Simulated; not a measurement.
# Optical response of Ba2PF (model structure), part 2 of 3

Wanted: where Ba2PF (model structure) starts to absorb, how strongly, and its refractive index. The structure is a model built here, which may or may not match a known phase. It was built so: All Cl replaced by F and N replaced by P in the R-3m structure of Ba2NCl.

DFT, PBE, plane-wave PAW, default files, scalar-relativistic, independent-particle optical response without local fields.

So far: The starting structure; Relaxation. The relaxed cell has a = 4.511, c = 20.399 Å (conventional setting).

### Step 3. Ground state and bands

First the ground state: is it a metal or has it a gap?

This step: DFT, PBE, plane-wave PAW, default files, scalar-relativistic, ground state.

Input file input.yaml:

```yaml
crystal:
  lattice:
    - [2.2556008842, 1.3022717777, 6.7995755141]
    - [-2.2556008842, 1.3022717777, 6.7995755141]
    - [0.0, -2.6045435553, 6.7995755141]
  atoms:
    - { symbol: Ba, position: [0.7481342313, 0.7481342313, 0.7481342313] }
    - { symbol: Ba, position: [0.2518657687, 0.2518657687, 0.2518657687] }
    - { symbol: P, position: [0.5, 0.5, 0.5] }
    - { symbol: F, position: [0.0, 0.0, 0.0] }
kpoints:
  mp_grid: { grid: [6, 6, 6] }
  band_path:
    path:
      - [[0.0, 0.0, 0.0], [0.5, 0.0, 0.0], [0.5, 0.19112058, -0.19112058]]
      - [[0.80887942, 0.5, 0.19112058], [0.5, 0.5, 0.5], [0.0, 0.0, 0.0], [0.34556029, 0.0, -0.34556029]]
      - [[0.65443971, 0.34556029, 0.0], [0.5, 0.5, 0.0], [0.65443971, 0.65443971, 0.19112058], [0.5, 0.5, 0.5]]
      - [[0.5, 0.0, 0.0], [0.80887942, 0.34556029, 0.34556029]]
    npoints: 6
scf:
  occupations: { method: fermi_dirac, width: 0.05 }
  n_extra_bands: 8
hamiltonian:
  xc: pbe
  pseudopotentials: { kind: paw }
output:
  forces: true
  stress: true
  populations: true
  write_bands: true
  write_density: true
  write_potential: true
  elf: true
  volumetric_format: npy
```

Run with:

```console
dft run input.yaml --threads 4 --pin off --max-ram 8192MiB --backend cpu --events-out ev --progress --plain --runs-dir out
```

Numbers of over 12 decimals in the logs are rounded to 6 here.

The log of the run:

```text
[...]
Crystal: 4 atoms, lattice volume = 119.839 Å³
Basis set: ecut = 420 eV, 2345 PW (Γ), FFT grids on a1−a2, a2, −a2+a3, exchange–correlation on 64×100×64 points (8 copies of the dense FFT grid, shifted against one another)
Bands: 24, of which v1, the nominal top of the filled ones, is band 16 counted from 1 (15 counted from 0)
Symmetry: 12 space group operations
[...]
k-points: 32 of 216
[...]
SCF iter   1: F=—  HF=-13468.428059 eV  |F-HF|=—  |Δ(HF+E_count)|=         —  Δρ=1.12e-3  dr2=1.28e-3  ethr=1.77e-3  ⟨swp⟩=9.2  Hψ=5074  notcnv=0  defer=9
[...]
SCF iter   9: F=-13468.427600 eV  HF=-13468.427600 eV  |F-HF|=1.04e-8  |Δ(HF+E_count)|=   3.41e-8  Δρ=1.86e-6  dr2=1.30e-8  ethr=3.13e-10  ⟨swp⟩=15.0  Hψ=6051  notcnv=0
SCF 1 converged in 9 iterations: F = -13468.427600 eV  dr2 = 1.30e-8
[...]
NSCF: frozen V_eff on 58 k-points
SCF converged after 9 iterations
Free energy (F): -13468.427600 eV
[...]
Internal energy: -13468.427598 eV  (E = F + TS)
E sigma→0 (E₀):  -13468.427599 eV
Entropy (-TS):   -0.000002 eV (-0.000 meV/atom)
Fermi energy:    7.497183 eV
[...]
--- Forces (eV/Å), atoms counted from 1 ---
  atom   1  Ba    -0.00000000     0.00000000     0.00193226
  atom   2  Ba     0.00000000    -0.00000000    -0.00193226
  atom   3  P      0.00000000     0.00000000     0.00000000
  atom   4  F     -0.00000000    -0.00000000    -0.00000000
  max |Σ_I F_I| component: 6.51e-19 eV/Å
--- Stress (GPa, compression-positive) ---
        0.015592       0.000000      -0.000000
        0.000000       0.015592      -0.000000
       -0.000000      -0.000000      -0.021000
  P = ⅓ Tr σ = 0.0034 GPa (0.034 kbar)
--- Band table (eV; the first three rows and the last of 32) ---
  k-point 0: bands = [... 12 lower, 2.3066, 5.8823, 6.8290, 6.8290, 8.7548, 9.6893, 9.6893, 10.3645, ... 4 higher]
  k-point 1: bands = [... 12 lower, 2.3688, 6.0231, 6.4272, 6.8280, 9.2316, 9.4584, 10.1193, 10.5599, ... 4 higher]
  k-point 2: bands = [... 12 lower, 2.4466, 6.1134, 6.4094, 6.8372, 9.0620, 9.4923, 10.2891, 11.0117, ... 4 higher]
  k-point 31: bands = [... 12 lower, 2.4000, 5.5806, 6.7707, 6.7707, 9.1757, 9.8131, 10.4324, 10.4324, ... 4 higher]
--- Löwdin populations: 4 sites ---
  site symbol       q [e]
     0     Ba      8.3933
     1     Ba      8.3933
     2      P      6.7565
     3      F      7.7787
  spilling = 0.021196 (of n_electrons = 32.000000)
```

Wall time 2.3 s (4 threads of Intel Xeon Platinum 8375C at 2.90GHz (Ice Lake), shared host); peak memory 0.5 GiB; 8.3 s of CPU time.

Reading the cycles: dr2 is the Hartree energy of the density residual (eV), the measure of convergence; HF is the Harris–Foulkes estimate of the energy, which meets the free energy F at convergence.

This step gave:

- free energy: -13468.4276 eV
- Fermi energy: 7.497 eV
- gap by band count: 1.132 eV
- electrons: 32
- symmetry operations: 12
- pressure: 0.003394 GPa
- volume: 119.8 Å³
- gap on the path: 1.150 eV
- least direct gap on the path: 1.183 eV

There is a gap, 1.15 eV on the path, so no carriers' term is needed. The cell is left with a pressure of 0.0 GPa after its relaxation.

The electronic bands at the labelled points (eV, zero at the Fermi level; v1 is the highest filled band, c1 the lowest empty one):

```tsv
point	v4	v3	v2	v1	c1	c2	c3	c4
Γ	-5.19	-1.61	-0.67	-0.67	1.26	2.19	2.19	2.87
halfway	-5.09	-1.34	-1.20	-0.67	1.75	1.90	2.91	3.09
L	-5.00	-1.46	-0.99	-0.65	1.41	2.14	2.64	3.85
halfway	-5.01	-1.30	-0.95	-0.86	1.82	2.30	2.54	3.16
B1	-5.01	-1.19	-1.18	-0.87	1.65	2.27	2.93	3.60
jump to B	-5.01	-1.19	-1.18	-0.87	1.65	2.27	2.93	3.60
halfway	-5.08	-1.31	-1.08	-0.76	1.38	1.62	2.39	3.59
Z	-5.10	-1.92	-0.73	-0.73	1.68	2.32	2.94	2.94
halfway	-5.14	-1.77	-0.70	-0.70	1.59	2.31	2.43	2.43
Γ	-5.19	-1.61	-0.67	-0.67	1.26	2.19	2.19	2.87
halfway	-5.06	-1.32	-1.22	-0.72	1.96	2.10	2.76	2.81
X	-5.01	-1.18	-1.17	-0.86	1.66	2.49	2.78	3.50
jump to Q	-5.01	-1.18	-1.17	-0.86	1.66	2.49	2.78	3.50
halfway	-5.02	-1.48	-0.91	-0.84	0.90	2.86	2.93	3.83
F	-5.02	-1.59	-0.83	-0.69	0.50	3.03	3.12	4.10
halfway	-5.02	-1.58	-0.85	-0.68	0.53	2.97	3.07	4.08
P1	-5.02	-1.54	-0.88	-0.67	0.63	2.78	3.00	4.04
halfway	-5.09	-1.42	-1.01	-0.67	1.13	2.01	2.38	3.19
Z	-5.10	-1.92	-0.73	-0.73	1.68	2.32	2.94	2.94
jump to L	-5.00	-1.46	-0.99	-0.65	1.41	2.14	2.64	3.85
halfway	-5.00	-1.48	-0.95	-0.66	1.03	2.42	2.86	3.87
P	-5.02	-1.54	-0.88	-0.67	0.63	2.78	3.00	4.04
```

Valence density in the ac plane of the cell as run, not the conventional one, at fractional y = 0.000, with atoms of F within 0.2 Å of it. It is the smooth field of the valence electrons, not physical close to the nuclei.

Ten steps, logarithmic in the rise over the least value, from '_' (0 e/Å³) to '@' (11 e/Å³), each cell a mean:
```
@@@@**::__________________________..==##
##%%##==::______....________________..==
--++**++::..__..........______________..
..::====--..__..::::::::..______________
____..::::..____..::----::....__________
________....____..::--====--....________
__________________..--======--..________
____......__________..--======::..______
____..::::::..________::--====--::..____
____..::----::..________..------::..____
____..::--------..________..::::::....__
______..::--====--..________....::....__
________..--======--..__________....____
________....--====--::..________________
__________....--------::____........____
____________....::----::..__..::--::::__
..______________..::::::..____::==++==::
--..______________........____..==**##**
##==..__________________________::++%%@@
@@##--..________________________..--##@@
```
Atoms in or near the plane, at fractional coordinates: F at (0.00, 0.00).

Electrostatic potential energy in the ac plane of the cell as run, not the conventional one, at fractional y = 0.000, with atoms of F within 0.2 Å of it. With pseudopotentials it is smooth inside the atoms' cores, unlike the true potential.

Values in eV, 11 rows by 16 columns, each cell a mean:
```
-21 -21   1  10   9   7   7   8   9  10  10  10  10  10  10  -4
  7  -4  -2  10   9   7   4   3   4   7   9  10  11  10  10  10
  9  10  10  10  10   8   5   0  -6  -4   3   8  10  11  10  10
  8   7   7   8   9   9   7   4  -4 -12 -11  -2   6  10  10  10
  9   6   4   2   4   6   7   7   4  -2 -11 -11  -2   6   9  10
 10   8   4  -2  -6  -3   3   6   7   6   2  -2  -3   2   6   9
 10  10   8   3  -7 -13  -9   0   6   7   8   6   5   4   5   8
  9  10  10   9   4  -4 -12  -9   0   6   8   9   9   8   8   8
 10  10  10  11  10   7   2  -3  -2   3   7   9  10  10  10  10
  9  10  10  10  10  10   9   7   5   4   6   8  10   2 -14  -5
-18   2  10  10   9  10  10  10   9   8   8   8  10   9 -10 -22
```
Atoms in or near the plane, at fractional coordinates: F at (0.00, 0.00).

### Step 4. Spectrum

With the density converged, the vertical transitions are summed over the zone.

This step: DFT, PBE, plane-wave PAW, default files, scalar-relativistic, independent-particle optical response without local fields.

input.yaml, the sections that differ from step 3:

```yaml
kpoints:
  mp_grid: { grid: [6, 6, 6] }
scf:
  occupations: { method: fixed }
output:
  optics:
    e_range: [0, 22]
    de: 0.05
    sigma: 0.1
    nscf_kmesh: { grid: [8, 8, 8] }
    bands: { spectra_wanted_up_to: 22 }
# crystal, hamiltonian: as in step 3
```

The log of the run:

```text
[...]
Crystal: 4 atoms, lattice volume = 119.839 Å³
Basis set: ecut = 420 eV, 2345 PW (Γ), FFT grids on a1−a3, a2−a3, a3
Bands: 20, of which v1, the nominal top of the filled ones, is band 16 counted from 1 (15 counted from 0)
Symmetry: 12 space group operations
[...]
k-points: 32 of 216
[...]
SCF iter   1: F=—  HF=-13468.428861 eV  |F-HF|=—  |Δ(HF+E_count)|=         —  Δρ=1.15e-3  dr2=1.62e-3  ethr=1.77e-3  ⟨swp⟩=5.4  Hψ=3025  notcnv=0  defer=55
[...]
SCF iter  11: F=-13468.427680 eV  HF=-13468.427680 eV  |F-HF|=3.64e-12  |Δ(HF+E_count)|=  3.64e-12  Δρ=2.99e-8  dr2=1.95e-12  ethr=1.00e-12  ⟨swp⟩=7.8  Hψ=3807  notcnv=0
SCF 1 converged in 11 iterations: F = -13468.427680 eV  dr2 = 1.95e-12
[...]
output.optics: what the bands over the 70 summed would add to eps1, eps2 and the energy-loss function is held between a lower and an upper bound (13 Lanczos steps). eps1, eps2 and their loss function (loss_summed_bands) are given on every row as the summed bands alone make them. Along an axis, on a row where the two bounds hold the loss function to about 1 % of the greater of itself and 0.5 % of |1/eps|, its cell (loss_completed) is given, with the completed eps1 and eps2 that it is formed of (a cell that is left empty reads nan in the table and null in the record). The two bounds hold it so along every axis on all 441 rows up to 22.000 eV. [rest of the remark cut]
SCF converged after 11 iterations
Free energy (F): -13468.427680 eV
[...]
Internal energy: -13468.427680 eV  (E = F + TS)
E sigma→0 (E₀):  -13468.427680 eV
Fermi energy:    6.861037 eV
[...]
--- Band table (eV; the first three rows and the last of 32) ---
  k-point 0: bands = [... 12 lower, 2.3066, 5.8824, 6.8291, 6.8291, 8.7549, 9.6893, 9.6893, 10.3645]
  k-point 1: bands = [... 12 lower, 2.3688, 6.0231, 6.4273, 6.8280, 9.2317, 9.4585, 10.1194, 10.5600]
  k-point 2: bands = [... 12 lower, 2.4466, 6.1135, 6.4094, 6.8372, 9.0620, 9.4923, 10.2891, 11.0117]
  k-point 31: bands = [... 12 lower, 2.4000, 5.5806, 6.7708, 6.7708, 9.1757, 9.8131, 10.4324, 10.4324]
```

Run time: 37 s. Hardware: 4 threads; peak memory 1.9 GiB.

Read-outs, printed or worked out from the files:

```
electronic dielectric constant ε∞, mean over x, y and z (by symmetry where fewer were run)                                                          : 7.061
absorption onset, first axis (α over 10⁴ cm⁻¹, or the direct gap if that lies higher)                                                               : 1.183 eV
main peak of Im epsilon, first axis                                                                                                                 : 5.120 eV
photocurrent from vertical transitions in a film 500 nm thick on a perfect mirror (two passes), AM1.5G, no front reflection, all carriers collected : 40.55 mA/cm²
least direct gap on the mesh                                                                                                                        : 1.183 eV
bands summed                                                                                                                                        : 70
spectra valid up to                                                                                                                                 : 22.56 eV
program's estimate of the k-sum error in Im epsilon                                                                                                 : 0.17 %
electrons in the f-sum                                                                                                                              : 26.18
```

The Im ε has structure finer than the step of the table below, so its rows give means over 0.5 eV, whole bins alone (the curve runs from 0 to 22 eV). Peaks (eV: height): E ∥ x or y 2.45: 5.34, 3.65: 5.70, 5.10: 6.09, 16.60: 2.75; E ∥ z 3.20: 12.1, 4.75: 6.48, 6.50: 5.66, 15.65: 3.09.

Im ε against photon energy; means over each step:

```tsv
photon energy (eV)	E ∥ x or y	E ∥ z
0.5	0	0
1.0	0.279	0.00639
1.5	3.03	1.10
2.0	3.66	2.44
2.5	4.71	7.05
3.0	4.05	9.55
3.5	5.49	8.80
4.0	4.97	4.69
4.5	5.37	5.54
5.0	5.80	4.91
5.5	5.30	3.15
6.0	5.40	3.86
6.5	4.99	4.74
7.0	3.30	2.71
7.5	2.13	2.15
8.0	1.79	1.38
8.5	1.25	1.12
9.0	1.33	1.08
9.5	0.921	0.981
10.0	0.978	1.07
10.5	1.03	0.985
11.0	0.695	0.776
11.5	0.925	0.891
12.0	1.02	1.02
12.5	0.711	0.749
13.0	0.590	0.549
13.5	0.786	0.826
14.0	1.35	1.46
14.5	1.83	2.02
15.0	1.44	2.11
15.5	2.00	2.80
16.0	1.84	2.31
16.5	2.51	2.20
17.0	2.26	1.93
17.5	1.80	1.54
18.0	2.17	1.85
18.5	2.26	1.81
19.0	1.68	1.67
19.5	1.49	1.41
20.0	1.08	0.881
20.5	1.04	0.868
21.0	0.848	0.986
21.5	0.567	0.704
```

Re ε against photon energy:

```tsv
photon energy (eV)	E ∥ x or y	E ∥ z
0	7.00	7.18
1	8.28	7.93
2	7.66	10.3
3	5.57	7.95
4	4.24	1.75
5	2.88	-0.425
6	1.21	1.34
7	-1.13	-0.368
8	-0.753	-0.741
9	0.322	0.521
10	0.812	0.868
11	0.817	1.01
12	0.916	1.19
13	1.40	1.50
14	2.08	2.32
15	1.40	1.40
16	1.44	0.505
17	0.291	0.0760
18	0.722	0.435
19	-0.280	0.0364
20	-0.411	-0.318
21	-0.466	-0.151
22	-0.182	-0.104
```

Values under 1 per cm are given as 1. Absorption coefficient against photon energy:

```tsv
photon energy (eV)	E ∥ x or y (1/cm)	E ∥ z (1/cm)
0.00	1	1
1.00	98.8	1
2.00	1.3e5	64459
3.00	2.3e5	4.2e5
4.00	4.3e5	5.0e5
5.00	6.7e5	8.3e5
6.00	9.2e5	7.3e5
7.00	1.1e6	9.0e5
8.00	9.4e5	8.6e5
9.00	6.8e5	5.3e5
10.00	4.9e5	5.0e5
11.00	3.7e5	4.1e5
12.00	6.1e5	5.5e5
13.00	3.1e5	2.8e5
14.00	6.2e5	6.5e5
15.00	7.9e5	1.2e6
16.00	1.0e6	1.5e6
17.00	1.8e6	1.7e6
18.00	1.6e6	1.6e6
19.00	1.9e6	1.8e6
20.00	1.8e6	1.6e6
21.00	1.8e6	1.7e6
22.00	1.2e6	1.2e6
```

The loss function −Im 1/ε at q → 0 has structure finer than the step of the table below, so its rows give means over 1 eV, whole bins alone (the curve runs from 0 to 22 eV). Peaks (eV: height): E ∥ x or y 9.4: 1.04; E ∥ z 8.2: 1.13, 20.4: 1.21.

The loss function −Im 1/ε at q → 0 by energy loss; means over each step:

```tsv
energy loss (eV)	E ∥ x or y	E ∥ z
1	0.00942	0.00196
2	0.0553	0.0238
3	0.0872	0.0688
4	0.119	0.174
5	0.146	0.223
6	0.180	0.229
7	0.285	0.334
8	0.566	0.684
9	0.810	0.762
10	0.698	0.583
11	0.564	0.494
12	0.476	0.418
13	0.268	0.226
14	0.227	0.198
15	0.324	0.275
16	0.332	0.383
17	0.431	0.531
18	0.440	0.529
19	0.551	0.596
20	0.791	0.981
21	0.985	1.07
```

Table of refractive index n and extinction k by photon energy:

```tsv
photon energy (eV)	n, E ∥ x or y	k, E ∥ x or y	n, E ∥ z	k, E ∥ z
0	2.65	0	2.68	0
2	2.84	0.642	3.22	0.318
4	2.32	1.07	1.82	1.24
6	1.87	1.52	1.67	1.20
8	0.764	1.16	0.620	1.06
10	1.02	0.480	1.06	0.496
12	1.08	0.504	1.18	0.448
14	1.51	0.435	1.59	0.460
16	1.35	0.614	1.15	0.903
18	1.23	0.888	1.09	0.864
20	0.599	0.877	0.535	0.778
22	0.310	0.528	0.417	0.527
```

Optical constants at common wavelengths, from n + ik = √ε:

```tsv
wavelength (nm)	n xy	k xy	R (%) xy	1/α xy	n z	k z	R (%) z	1/α z
1550	2.76	0.000	22.0	over 1 mm	2.76	0.000	21.9	over 1 mm
800	2.89	0.569	25.2	112 nm	3.05	0.232	25.9	275 nm
532	2.80	0.823	25.9	51 nm	3.49	0.769	32.7	55 nm
450	2.48	0.871	22.9	41 nm	3.11	1.293	33.0	28 nm
405	2.53	0.742	22.3	43 nm	3.20	1.531	36.0	21 nm
308	2.32	1.083	23.9	23 nm	1.84	1.247	23.5	20 nm
193	1.57	1.668	33.1	9.2 nm	1.80	1.470	28.0	10 nm
```

Rows near the edge hang on the gap, which this functional as a rule makes too small, and phonon-assisted absorption is left out.

A polished face would reflect 27 % of daylight and look grey (CIE x = 0.310, y = 0.336 under D65).

The f-sum over the summed bands holds 26.2 of the cell's 32 electrons outside the frozen cores, 18 of which lie in bands more than 12 eV below the Fermi level, whose transitions come at higher energies. Up to 22 eV the strength has a mean oscillator energy of 6.7 eV, well above the main peak, so higher transitions carry much of it.

[end of part 2 of 3]

[Logs are printed without paths, hosts, clocks, repeated set-up lines and the standing remarks that a program may print on its own settings, such as how far it seeks lower states.]

[Hosts, paths, dates, database ids (printed as entryN), source tags and the programs' standing remarks are cut or masked in the printed files.]
